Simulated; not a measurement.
# Os(0001) / 3 × (3 Re(0001), 3 Os(0001)) / Os(0001): do interface resistances add?, part 2 of 2

Aim: resistance against the number of bilayers, first Os(0001) / 3 × (3 Re(0001), 3 Os(0001)) / Os(0001).

unnamed code; plane-wave DFT, PBE, PAW files; ballistic transport by layer matching (Landauer), zero bias.

So far. Step 2 (With 3 films): The lead's potential steps by 26 meV from period to period, which the log calls too much for a lead. The program estimates the junction's conductance to 5.5 % from the k-mesh, 0.6 % from the leads' distance from neutral and 98 % from their steps; more lead layers would test the latter.

**3. With 4 films, bilayers 4**

The stack now holds 4 films; the k-mesh follows the cell, and the energies span -0.27 to 0.27 eV.

System of this step: Os(0001) / 4 × (3 Re(0001), 3 Os(0001)) / Os(0001). The cell holds 30 atoms: 18 Os and 12 Re. Its edges and angles: a = 2.734 Å, b = 2.734 Å, c = 66.151 Å, α = 90.0°, β = 90.0°, γ = 120.0°. It derives from Os and Re. Regions: lead, 9 atoms (9 Os); films, 21 atoms (12 Re and 9 Os). The structure is stacked along c, and the current runs across the ab planes.

The input, input.yaml:

```yaml
crystal:
  lattice:
    - [2.7341, 0.0, 0.0]
    - [-1.36705, 2.3678000565, 0.0]
    - [0.0, 0.0, 66.151492456]
  atoms:
    - { symbol: Os, position: [0.3333333333, 0.6666666667, 0.0163250285] }
    - { symbol: Os, position: [0.6666666667, 0.3333333333, 0.0489750855] }
    - { symbol: Os, position: [0.3333333333, 0.6666666667, 0.0816251425] }
    - { symbol: Os, position: [0.6666666667, 0.3333333333, 0.1142751995] }
    - { symbol: Re, position: [0.3333333333, 0.6666666667, 0.1477793519] }
    - { symbol: Re, position: [0.6666666667, 0.3333333333, 0.1821375998] }
    - { symbol: Re, position: [0.3333333333, 0.6666666667, 0.2164958476] }
    - { symbol: Os, position: [0.6666666667, 0.3333333333, 0.25] }
    - { symbol: Os, position: [0.3333333333, 0.6666666667, 0.282650057] }
    - { symbol: Os, position: [0.6666666667, 0.3333333333, 0.315300114] }
    - { symbol: Re, position: [0.3333333333, 0.6666666667, 0.3488042664] }
    - { symbol: Re, position: [0.6666666667, 0.3333333333, 0.3831625143] }
    - { symbol: Re, position: [0.3333333333, 0.6666666667, 0.4175207621] }
    - { symbol: Os, position: [0.6666666667, 0.3333333333, 0.4510249145] }
    - { symbol: Os, position: [0.3333333333, 0.6666666667, 0.4836749715] }
    - { symbol: Os, position: [0.6666666667, 0.3333333333, 0.5163250285] }
    - { symbol: Re, position: [0.3333333333, 0.6666666667, 0.5498291809] }
    - { symbol: Re, position: [0.6666666667, 0.3333333333, 0.5841874287] }
    - { symbol: Re, position: [0.3333333333, 0.6666666667, 0.6185456766] }
    - { symbol: Os, position: [0.6666666667, 0.3333333333, 0.652049829] }
    - { symbol: Os, position: [0.3333333333, 0.6666666667, 0.684699886] }
    - { symbol: Os, position: [0.6666666667, 0.3333333333, 0.717349943] }
    - { symbol: Re, position: [0.3333333333, 0.6666666667, 0.7508540954] }
    - { symbol: Re, position: [0.6666666667, 0.3333333333, 0.7852123432] }
    - { symbol: Re, position: [0.3333333333, 0.6666666667, 0.819570591] }
    - { symbol: Os, position: [0.6666666667, 0.3333333333, 0.8530747435] }
    - { symbol: Os, position: [0.3333333333, 0.6666666667, 0.8857248005] }
    - { symbol: Os, position: [0.6666666667, 0.3333333333, 0.9183748575] }
    - { symbol: Os, position: [0.3333333333, 0.6666666667, 0.9510249145] }
    - { symbol: Os, position: [0.6666666667, 0.3333333333, 0.9836749715] }
kpoints:
  mp_grid: { grid: [16, 16, 1] }
hamiltonian:
  xc: pbe
scf:
  occupations: { method: fermi_dirac, width: 0.1 }
output:
  transmission:
    leads: [[0, 2]]
    kmesh: [30, 30]
    e_range: [-0.27, 0.27]
    de: 0.036
  write_potential: true
  write_density: true
  volumetric_format: npy
```

Command:

```sh
$ dft run input.yaml --threads 4 --pin off --max-ram 8192MiB --backend cpu --events-out ev --progress --plain --runs-dir out
```

Numbers of over 12 decimals in the logs are rounded to 6 here.

What it wrote:

```text
[...]
Crystal: 30 atoms, lattice volume = 428.252 Å³
Basis set: ecut = 420 eV, 8423 PW (Γ)
Bands: 281, of which v1, the nominal top of the filled ones, is band 234 counted from 1 (233 counted from 0)
Symmetry: 12 space group operations
[...]
k-points: 30 of 256 (time reversal used)
[...]
--- Transmission ---
  basis      : 55 plane waves across, 114 finite elements along
  points     : 91, standing for a mesh of 30 x 30
[...]
filled         : 7.7 meV under the level at which it is neutral
    channels       : 1.194444e0 a spin
[...]
slowest decay  : 0.0068 /Å at (0.2333, 0.2333)
  junction   : crystal 0 to crystal 0, -0.70 to 61.13 Å
    transmission   : 7.160868e-1 a spin
[...]
resistance     : 5.0747e-4 Ω µm² beyond half of each lead's own
[key lines of the parts left out:]
SCF converged after 9 iterations
Free energy (F): -335339.444474 eV
Fermi energy:    25.206909 eV
```

Wall time 4.8 min (4 threads of Arm Neoverse V1, shared host); peak memory 4.1 GiB; 18 min of CPU time.

Numbers from this step:

```
free energy                                                                : -335339.4445 eV
energy at zero smearing                                                    : -335339.1094 eV
Fermi energy                                                               : 25.21 eV
step of the lead's potential                                               : 26.2 meV
estimated errors of the lead's conductance                                 : 0, 3.2, 0.1 % (band edges, k-mesh, distance from neutral)
lead conductance per cell                                                  : 1.203 G₀
conductance of the junction                                                : 8.32e14 S/m²
junction conductance per cell                                              : 0.6949 G₀
estimated errors of the junction's conductance                             : 0.2, 0.1, 5.7, 21.8, 0.8 % (energy step, band edges, k-mesh, leads' steps, distance from neutral)
area resistance that the stack adds (contact term taken off, spin by spin) : 0.5075 fΩ m²
```

Per spin. Table of transmission, zone mean by energy, zero at the Fermi level:

| energy (eV) | transmission, zone mean |
| --- | --- |
| -0.270 | 0.726 |
| -0.234 | 0.685 |
| -0.198 | 0.690 |
| -0.162 | 0.685 |
| -0.126 | 0.649 |
| -0.090 | 0.671 |
| -0.054 | 0.659 |
| -0.018 | 0.663 |
| 0.018 | 0.716 |
| 0.054 | 0.735 |
| 0.090 | 0.754 |
| 0.126 | 0.738 |
| 0.162 | 0.773 |
| 0.198 | 0.775 |
| 0.234 | 0.746 |
| 0.270 | 0.777 |

The conductance of the junction is 8.3e14 S/m², 2.2 % under the 8.5e14 S/m² of the last finished run, within the error estimates, leads' steps apart, of 43 and 5.7 %.

**4. With 5 films, bilayers 5**

The stack now holds 5 films; the k-mesh follows the cell, and the energies span -0.27 to 0.27 eV.

System of this step: Os(0001) / 5 × (3 Re(0001), 3 Os(0001)) / Os(0001). The cell holds 36 atoms: 21 Os and 15 Re. Cell: a = 2.734 Å, b = 2.734 Å, c = 79.450 Å, α = 90.0°, β = 90.0°, γ = 120.0°. It derives from Os and Re. Regions: lead, 9 atoms (9 Os); films, 27 atoms (15 Re and 12 Os). The structure is stacked along c, and the current runs across the ab planes.

The input, input.yaml:

```yaml
crystal:
  lattice:
    - [2.7341, 0.0, 0.0]
    - [-1.36705, 2.3678000565, 0.0]
    - [0.0, 0.0, 79.44959057]
  atoms:
    - { symbol: Os, position: [0.3333333333, 0.6666666667, 0.0135925811] }
    - { symbol: Os, position: [0.6666666667, 0.3333333333, 0.0407777432] }
    - { symbol: Os, position: [0.3333333333, 0.6666666667, 0.0679629053] }
    - { symbol: Os, position: [0.6666666667, 0.3333333333, 0.0951480674] }
    - { symbol: Re, position: [0.3333333333, 0.6666666667, 0.1230443683] }
    - { symbol: Re, position: [0.6666666667, 0.3333333333, 0.151651808] }
    - { symbol: Re, position: [0.3333333333, 0.6666666667, 0.1802592477] }
    - { symbol: Os, position: [0.6666666667, 0.3333333333, 0.2081555486] }
    - { symbol: Os, position: [0.3333333333, 0.6666666667, 0.2353407108] }
    - { symbol: Os, position: [0.6666666667, 0.3333333333, 0.2625258729] }
    - { symbol: Re, position: [0.3333333333, 0.6666666667, 0.2904221738] }
    - { symbol: Re, position: [0.6666666667, 0.3333333333, 0.3190296135] }
    - { symbol: Re, position: [0.3333333333, 0.6666666667, 0.3476370532] }
    - { symbol: Os, position: [0.6666666667, 0.3333333333, 0.3755333541] }
    - { symbol: Os, position: [0.3333333333, 0.6666666667, 0.4027185162] }
    - { symbol: Os, position: [0.6666666667, 0.3333333333, 0.4299036783] }
    - { symbol: Re, position: [0.3333333333, 0.6666666667, 0.4577999792] }
    - { symbol: Re, position: [0.6666666667, 0.3333333333, 0.4864074189] }
    - { symbol: Re, position: [0.3333333333, 0.6666666667, 0.5150148586] }
    - { symbol: Os, position: [0.6666666667, 0.3333333333, 0.5429111595] }
    - { symbol: Os, position: [0.3333333333, 0.6666666667, 0.5700963217] }
    - { symbol: Os, position: [0.6666666667, 0.3333333333, 0.5972814838] }
    - { symbol: Re, position: [0.3333333333, 0.6666666667, 0.6251777847] }
    - { symbol: Re, position: [0.6666666667, 0.3333333333, 0.6537852244] }
    - { symbol: Re, position: [0.3333333333, 0.6666666667, 0.6823926641] }
    - { symbol: Os, position: [0.6666666667, 0.3333333333, 0.710288965] }
    - { symbol: Os, position: [0.3333333333, 0.6666666667, 0.7374741271] }
    - { symbol: Os, position: [0.6666666667, 0.3333333333, 0.7646592892] }
    - { symbol: Re, position: [0.3333333333, 0.6666666667, 0.7925555902] }
    - { symbol: Re, position: [0.6666666667, 0.3333333333, 0.8211630299] }
    - { symbol: Re, position: [0.3333333333, 0.6666666667, 0.8497704696] }
    - { symbol: Os, position: [0.6666666667, 0.3333333333, 0.8776667705] }
    - { symbol: Os, position: [0.3333333333, 0.6666666667, 0.9048519326] }
    - { symbol: Os, position: [0.6666666667, 0.3333333333, 0.9320370947] }
    - { symbol: Os, position: [0.3333333333, 0.6666666667, 0.9592222568] }
    - { symbol: Os, position: [0.6666666667, 0.3333333333, 0.9864074189] }
kpoints:
  mp_grid: { grid: [16, 16, 1] }
hamiltonian:
  xc: pbe
scf:
  occupations: { method: fermi_dirac, width: 0.1 }
output:
  transmission:
    leads: [[0, 2]]
    kmesh: [30, 30]
    e_range: [-0.27, 0.27]
    de: 0.036
  write_potential: true
  write_density: true
  volumetric_format: npy
```

What it wrote:

```text
[...]
Crystal: 36 atoms, lattice volume = 514.341 Å³
Basis set: ecut = 420 eV, 10099 PW (Γ)
Bands: 337, of which v1, the nominal top of the filled ones, is band 281 counted from 1 (280 counted from 0)
Symmetry: 12 space group operations
[...]
k-points: 30 of 256 (time reversal used)
[...]
--- Transmission ---
  basis      : 55 plane waves across, 137 finite elements along
  points     : 91, standing for a mesh of 30 x 30
[...]
filled         : 8.1 meV under the level at which it is neutral
    channels       : 1.207778e0 a spin
[...]
slowest decay  : 0.1178 /Å at (0.2333, 0.2000)
  junction   : crystal 0 to crystal 0, -0.70 to 74.43 Å
    transmission   : 7.143973e-1 a spin
[...]
resistance     : 5.3415e-4 Ω µm² beyond half of each lead's own
[key lines of the parts left out:]
SCF converged after 10 iterations
Free energy (F): -402097.478052 eV
Fermi energy:    25.172517 eV
```

Run time: 8.6 min. Hardware: 4 threads; peak memory 5.5 GiB; 32 min of CPU time.

Numbers from this step:

* free energy: -402097.4781 eV
* energy at zero smearing: -402097.0711 eV
* Fermi energy: 25.17 eV
* step of the lead's potential: 26.1 meV
* conductance of the junction: 8.14e14 S/m²
* junction conductance per cell: 0.6798 G₀
* estimated errors of the junction's conductance: 0.9, 0.8, 6.1, 24.9, 1.1 % (energy step, band edges, k-mesh, leads' steps, distance from neutral)
* area resistance that the stack adds (contact term taken off, spin by spin): 0.5341 fΩ m²

Per spin. Table of transmission, zone mean by energy, zero at the Fermi level:

| energy (eV) | transmission, zone mean |
| --- | --- |
| -0.270 | 0.679 |
| -0.234 | 0.686 |
| -0.198 | 0.662 |
| -0.162 | 0.656 |
| -0.126 | 0.680 |
| -0.090 | 0.635 |
| -0.054 | 0.625 |
| -0.018 | 0.639 |
| 0.018 | 0.714 |
| 0.054 | 0.757 |
| 0.090 | 0.724 |
| 0.126 | 0.739 |
| 0.162 | 0.790 |
| 0.198 | 0.766 |
| 0.234 | 0.746 |
| 0.270 | 0.751 |

The conductance of the junction is 8.1e14 S/m², 2.2 % under the 8.3e14 S/m² of the last finished run, within the error estimates, leads' steps apart, of 5.7 and 6.1 %. The estimate from the leads' steps, 25 %, is larger still.

**5. Cost and result by level**

Times are for 4 threads of Arm Neoverse V1, shared host. The runs compared:

| no. | bilayers | area resistance that the stack adds (contact term taken off, spin by spin) (fΩ m²) | conductance of the junction (S/m²) | time | memory (GiB) |
| --- | --- | --- | --- | --- | --- |
| 1 | 3 | 0.4810 | 8.50e14 | 4.6 min | 2.7 |
| 2 | 4 | 0.5075 | 8.32e14 | 4.8 min | 4.1 |
| 3 | 5 | 0.5341 | 8.14e14 | 8.6 min | 5.5 |

**6. With 4 films**

The same run once more with an input made wrong on purpose.

This step: plane-wave DFT, PBE, PAW files; ballistic transport by layer matching (Landauer), zero bias; changed: output.transmission.leads = [[0, 15], [1, 29]], scf.max_iter = 100.

System of this step: Os(0001) / 4 × (3 Re(0001), 3 Os(0001)) / Os(0001). The cell holds 30 atoms: 18 Os and 12 Re. Its edges and angles: a = 2.734 Å, b = 2.734 Å, c = 66.151 Å, α = 90.0°, β = 90.0°, γ = 120.0°. It derives from Os and Re. Regions: lead, 9 atoms (9 Os); films, 21 atoms (12 Re and 9 Os). The structure is stacked along c, and the current runs across the ab planes.

The input, input.yaml:

```yaml
crystal:
  lattice:
    - [2.7341, 0.0, 0.0]
    - [-1.36705, 2.3678000565, 0.0]
    - [0.0, 0.0, 66.151492456]
  atoms:
    - { symbol: Os, position: [0.3333333333, 0.6666666667, 0.0163250285] }
    - { symbol: Os, position: [0.6666666667, 0.3333333333, 0.0489750855] }
    - { symbol: Os, position: [0.3333333333, 0.6666666667, 0.0816251425] }
    - { symbol: Os, position: [0.6666666667, 0.3333333333, 0.1142751995] }
    - { symbol: Re, position: [0.3333333333, 0.6666666667, 0.1477793519] }
    - { symbol: Re, position: [0.6666666667, 0.3333333333, 0.1821375998] }
    - { symbol: Re, position: [0.3333333333, 0.6666666667, 0.2164958476] }
    - { symbol: Os, position: [0.6666666667, 0.3333333333, 0.25] }
    - { symbol: Os, position: [0.3333333333, 0.6666666667, 0.282650057] }
    - { symbol: Os, position: [0.6666666667, 0.3333333333, 0.315300114] }
    - { symbol: Re, position: [0.3333333333, 0.6666666667, 0.3488042664] }
    - { symbol: Re, position: [0.6666666667, 0.3333333333, 0.3831625143] }
    - { symbol: Re, position: [0.3333333333, 0.6666666667, 0.4175207621] }
    - { symbol: Os, position: [0.6666666667, 0.3333333333, 0.4510249145] }
    - { symbol: Os, position: [0.3333333333, 0.6666666667, 0.4836749715] }
    - { symbol: Os, position: [0.6666666667, 0.3333333333, 0.5163250285] }
    - { symbol: Re, position: [0.3333333333, 0.6666666667, 0.5498291809] }
    - { symbol: Re, position: [0.6666666667, 0.3333333333, 0.5841874287] }
    - { symbol: Re, position: [0.3333333333, 0.6666666667, 0.6185456766] }
    - { symbol: Os, position: [0.6666666667, 0.3333333333, 0.652049829] }
    - { symbol: Os, position: [0.3333333333, 0.6666666667, 0.684699886] }
    - { symbol: Os, position: [0.6666666667, 0.3333333333, 0.717349943] }
    - { symbol: Re, position: [0.3333333333, 0.6666666667, 0.7508540954] }
    - { symbol: Re, position: [0.6666666667, 0.3333333333, 0.7852123432] }
    - { symbol: Re, position: [0.3333333333, 0.6666666667, 0.819570591] }
    - { symbol: Os, position: [0.6666666667, 0.3333333333, 0.8530747435] }
    - { symbol: Os, position: [0.3333333333, 0.6666666667, 0.8857248005] }
    - { symbol: Os, position: [0.6666666667, 0.3333333333, 0.9183748575] }
    - { symbol: Os, position: [0.3333333333, 0.6666666667, 0.9510249145] }
    - { symbol: Os, position: [0.6666666667, 0.3333333333, 0.9836749715] }
kpoints:
  mp_grid: { grid: [16, 16, 1] }
hamiltonian:
  xc: pbe
scf:
  occupations: { method: fermi_dirac, width: 0.1 }
  max_iter: 100
output:
  transmission:
    leads: [[0, 15], [1, 29]]
    kmesh: [30, 30]
    e_range: [-0.27, 0.27]
    de: 0.036
  write_potential: true
  write_density: true
  volumetric_format: npy
```

What it wrote:

```text
Error: inconsistent input (output.transmission.leads, crystal): the cell holds no crystal of the step of the lead [0, 15]: under three periods repeat by it, and the next like atoms stand elsewhere in their layer. Name a step by which the layers repeat.
List the leads and leave barriers out. Name each by two sites of one ion a step apart, counted from 0. A search, which can't tell a lead from a barrier or a film with its gap, finds:
  [28, 0]  Os2, period 4.3197 Å from a height of 61.13 Å
  [11, 17]  Re3Os3, period 13.2981 Å from a height of 23.51 Å
```

Elapsed: 0.06 s, on 4 threads; peak memory 0.096 GiB.

The program refused the input before any cycle.

The program's message: “Error: inconsistent input (output.transmission.leads, crystal): the cell holds no crystal of the step of the lead [0, 15]: under three periods repeat by it, and the next like atoms stand elsewhere in …”

The change that led to it: output.transmission.leads = [[0, 15], [1, 29]].

**7. Outcome**

| Property | Result |
| --- | --- |
| area resistance, 3 films | 0.481 fΩ m² |
| area resistance, 4 films | 0.507 fΩ m² |
| area resistance, 5 films | 0.534 fΩ m² |

In words: The stack adds 0.48 fΩ m² with 3 films and 0.53 fΩ m² with 5. From 4 films on no step exceeds the two runs' error estimates together, so further interfaces add little that these runs resolve. Atoms sit on ideal sites and aren't relaxed. Spin-orbit coupling is left out, which matters for Os and Re. A lead's potential steps by up to 26 meV from period to period, which the log calls too much, so longer leads could move the result. The program's error estimates for the conductances, leads' steps apart, run from 5.7 to 43 %. The program's estimate of the error from the leads' steps alone runs to 98 %. Re(0001) is compressed by 0.97 % in plane to fit Os(0001), at its own atomic volume.

[Logs are printed without paths, hosts, clocks, repeated set-up lines and the standing remarks that a program may print on its own settings, such as how far it seeks lower states.]

[Hosts, paths, dates, database ids (printed as entryN), source tags and the programs' standing remarks are cut or masked in the printed files.]
